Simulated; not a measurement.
# SnC (honeycomb monolayer): the gap up the ladder of methods, part 2 of 2

What gap does each level of theory give for SnC (honeycomb monolayer), and in what time?

Density functionals, hybrids and G0W0, plane waves, PAW. Known limits of the many-body steps: finite bands, screening cutoff and k mesh; no spin-orbit coupling in G0W0; screening cutoff under 40 eV in some runs; crude mesh.

So far. Step 5 (PBE0 on the 6×6×1 mesh): Over mesh and listed points the gap is 2.431 eV, from k = (0.333, 0.333, 0.000) to k = Γ. The least direct gap found is 3.176 eV, at k = Γ. PBE0 against HSE06: 2.431 − 1.756 = +0.675 eV, with the same mesh, files and cutoff, and both edges at the same k points. Step 6 (G0W0@PBE, 6×6×1 mesh, 503 empty bands, screening to 90 …): Over 6 of 7 irreducible mesh points the G0W0 gap is 1.962 eV, from k = (0.333, 0.333, 0.000) to k = Γ.

In doubt: masses and optical values from hybrid runs of this build are listed as unsure, which bears on the screening that GW takes from such a start.

## Step 7: G0W0@HSE06, 6×6×1 mesh, 233 empty bands, screening to 54 eV, PAW set soft_1 files

This step: G0W0 on HSE06, plane waves, PAW; PAW set soft_1.

Input file input.yaml:

```yaml
crystal:
  lattice:
    - [3.5943017219, 0.0, 0.0]
    - [-1.7971508609, 3.1127566001, 0.0]
    - [0.0, 0.0, 23.2]
  atoms:
    - { symbol: Sn, position: [0.3333333333, 0.6666666667, 0.4999116501] }
    - { symbol: C, position: [0.6666666667, 0.3333333333, 0.5000883499] }
  periodic: [true, true, false]
kpoints:
  mp_grid: { grid: [6, 6, 1] }
hamiltonian:
  xc: hse06
  pseudopotentials: { kind: paw, paw: { folder: soft_1 } }
scf:
  occupations: { method: fixed }
gw:
  n_empty_bands: 233
  ecut_chi: 54.0
  qp_bands: [v2, c2]
  qp_kpoints: band_edges
  screening: { model: contour_deformation }
```

On the command line:

```sh
$ dft run input.yaml --threads 4 --pin off --max-ram 17510MiB --backend cpu --events-out ev --progress --plain --runs-dir out
```

Numbers of over 12 decimals in the logs are rounded to 6 here.

The program printed:

```text
[...]
Crystal: 2 atoms, lattice volume = 259.566 Å³
Basis set: ecut = 420 eV, 4985 PW (Γ)
Bands: 13, of which v1, the nominal top of the filled ones, is band 9 counted from 1 (8 counted from 0)
Symmetry: 6 space group operations
[...]
k-points: 7 of 36 (time reversal used)
[...]
1    10     -1.9013    -7.8032    -2.8925   -11.3278  0.7765    -1.2574    -1.2692  root
     1    11     -0.1057    -2.3323    -1.8655    -4.4741  0.8298     0.1725     0.1706  root
[...]
6     8     -9.9697   -16.9811     2.8558   -14.1074  0.6912    -9.9877    -9.9877  root
     6     9     -4.9277   -15.4261     1.5072   -13.8395  0.7399    -5.0073    -5.0071  root
     6    10     -2.1809    -6.4512    -2.9194    -9.8207  0.7772    -1.7253    -1.7309  root
     6    11      1.3870    -8.0709    -4.1832   -12.9083  0.7000     2.0552     2.0412  root
[key lines of the parts left out:]
Free energy (F): -6276.621936 eV
Fermi energy:    -4.927683 eV
```

Wall time 2.7 min (4 threads of Arm Neoverse V1, shared host); peak memory 1.6 GiB.

Numbers from this step:

```
bands summed                                    : 242
plane waves in the screening matrix             : 231
G0W0 gap over the corrected points              : 2.546 eV
k of the valence top                            : 0.3333, 0.3333, 0
k of the conduction bottom                      : 0, 0, 0
starting gap on the mesh                        : 1.756 eV
Z at the valence top                            : 0.7399
Z at the conduction bottom                      : 0.7789
least direct G0W0 gap over the corrected points : 3.132 eV
```

Over 6 of 7 irreducible mesh points the G0W0 gap is 2.546 eV, from k = (0.333, 0.333, 0.000) to k = Γ. The HSE06 gap of this run on the mesh is 1.756 eV. The two states that bound the G0W0 gap lie that far apart at the start, so the correction of the gap is 2.546 − 1.756 = +0.790 eV. G0W0@HSE06 against G0W0@PBE with 242 bands (a further run, in the table below): 2.546 − 1.927 = +0.619 eV, with the same mesh, files and cutoffs, and both edges at the same k points.

## Step 8: The ladder

Each gap is the least one over the points named; times are wall times on shared hosts, not benchmarks. A G0W0 time includes the run's own self-consistent start. Runs with listed points see these and the mesh alone, so an edge that moves elsewhere is missed. Rows marked * are further runs, not shown as steps, whose inputs differ from the G0W0 step on the same start in the columns given; solver thresholds can differ too.

```tsv
level	mesh	files, cutoff	bands summed, screening	points	gap (eV)	valence top	conduction bottom	least direct gap (eV)	time
PBE	6×6×1	soft_1 PAW, 420 eV	-	mesh and path	0.924	(0.333, 0.333, 0.000)	Γ	1.595	2.3 s
PBE+SOC	9×9×1	soft_1 PAW, 420 eV	-	mesh and path	0.923	(0.333, 0.333, 0.000)	Γ	1.549	15 s
HSE06	6×6×1	soft_1 PAW, 420 eV	-	mesh and listed points	1.756	(0.333, 0.333, 0.000)	Γ	2.497	41 s
PBE0	6×6×1	soft_1 PAW, 420 eV	-	mesh and listed points	2.431	(0.333, 0.333, 0.000)	Γ	3.176	38 s
G0W0@PBE*	6×6×1	soft_1 PAW, 420 eV	91, 27 eV	6 of 7 irreducible mesh points	1.743	(0.333, 0.333, 0.000)	Γ	2.288	11 s
G0W0@PBE*	6×6×1	soft_1 PAW, 420 eV	242, 54 eV	6 of 7 irreducible mesh points	1.927	(0.333, 0.333, 0.000)	Γ	2.514	47 s
G0W0@PBE	6×6×1	soft_1 PAW, 420 eV	512, 90 eV	6 of 7 irreducible mesh points	1.962	(0.333, 0.333, 0.000)	Γ	2.639	3.5 min
G0W0@PBE*	6×6×1	soft_1 PAW, 420 eV	933, 135 eV	6 of 7 irreducible mesh points	1.949	(0.333, 0.333, 0.000)	Γ	2.679	15 min
G0W0@PBE*	9×9×1	soft_1 PAW, 420 eV	242, 54 eV	8 of 12 irreducible mesh points	2.019	(0.333, 0.333, 0.000)	Γ	2.603	2.2 min
G0W0@PBE*	3×3×1	soft_1 PAW, 420 eV	242, 54 eV	all 3 irreducible mesh points	1.491	(0.333, 0.333, 0.000)	Γ	2.057	13 s
G0W0@HSE06	6×6×1	soft_1 PAW, 420 eV	242, 54 eV	6 of 7 irreducible mesh points	2.546	(0.333, 0.333, 0.000)	Γ	3.132	2.7 min
```

## Step 9: Summary of results

* PBE, over mesh and path: 0.924 eV
* PBE+SOC, over mesh and path: 0.923 eV
* HSE06, over mesh and listed points: 1.756 eV
* PBE0, over mesh and listed points: 2.431 eV
* G0W0@PBE (512 bands, 6×6×1), over 6 of 7 irreducible mesh points: 1.962 eV
* G0W0@HSE06, over 6 of 7 irreducible mesh points: 2.546 eV
* known limits: finite bands, screening cutoff and k mesh; no spin-orbit coupling in G0W0; screening cutoff under 40 eV in some runs; crude mesh

In words: The rows run from 0.923 eV (PBE+SOC) to 2.546 eV (G0W0@HSE06). They differ in mesh, bands and screening cutoff of G0W0 and the points over which the gap was sought as well as in level, so only pairs that share these are like for like. HSE06 against PBE: 1.756 − 0.924 = +0.832 eV, with the same mesh, files and cutoff, and both edges at the same k points. PBE0 against HSE06: 2.431 − 1.756 = +0.675 eV, with the same mesh, files and cutoff, and both edges at the same k points. G0W0@HSE06 against G0W0@PBE with 242 bands: 2.546 − 1.927 = +0.619 eV, with the same mesh, files and cutoffs, and both edges at the same k points. G0W0@PBE (512 bands, 6×6×1) moves the gap of its own start on the mesh by 1.962 − 0.924 = +1.038 eV, between the same two levels. Both edges that PBE shows over mesh and path lie at k points where levels were corrected. Levels at other points were not corrected, so a lower G0W0 gap elsewhere in the zone is not ruled out. G0W0@HSE06 moves the gap of its own start on the mesh by 2.546 − 1.756 = +0.790 eV, between the same two levels. Both edges that HSE06 shows over mesh and listed points lie at k points where levels were corrected. Levels at other points were not corrected, so a lower G0W0 gap elsewhere in the zone is not ruled out. What spin-orbit coupling does to the G0W0 levels was not computed, so no sum with the G0W0 gap is formed. For G0W0@PBE: from 91 bands and 27 eV to 933 bands and 135 eV the gap moves by 1.949 − 1.743 = +0.206 eV (rung by rung 1.743, 1.927, 1.962, 1.949 eV); bands and screening cutoff rise together, so their parts are not told apart. The gap turns back along the series (1.743, 1.927, 1.962, 1.949 eV), so no line is drawn and the limit is not known. The other G0W0 rows are shown at one basis each (242 bands), so their distance from the limit is not known here. With the 9×9×1 mesh in place of the 6×6×1 mesh and all else as in the G0W0@PBE row with 242 bands, the gap differs by 2.019 − 1.927 = +0.092 eV, and that of the start by 0.924 − 0.924 = +0.000 eV. With the 3×3×1 mesh in place of the 6×6×1 mesh and all else as in the G0W0@PBE row with 242 bands, the gap differs by 1.491 − 1.927 = −0.436 eV, and that of the start by 0.894 − 0.924 = −0.030 eV. The G0W0 runs are scalar-relativistic. G0W0 is shown with one set of atomic data (soft_1 PAW), so the error from the files is not known here. A screening cutoff under 40 eV is crude: G0W0@PBE with 91 bands at 27 eV. The 3×3×1 mesh is crude for this cell: the images of its supercell lie only 11 Å apart.

[Paths, hosts, dates, memory and timing lines, banners, echoed tables and standing remarks are left out of the program output.]

[Logs are printed without paths, hosts, clocks, repeated set-up lines and the standing remarks that a program may print on its own settings, such as how far it seeks lower states.]

[Runs of the session that timed out or met a known fault of the program may be left out.]

[Cells called generated may have been cut or substituted from an entry of the Crystallography Open Database or the Materials Project.]

[Hosts, paths, dates, database ids (printed as entryN), source tags and the programs' standing remarks are cut or masked in the printed files.]
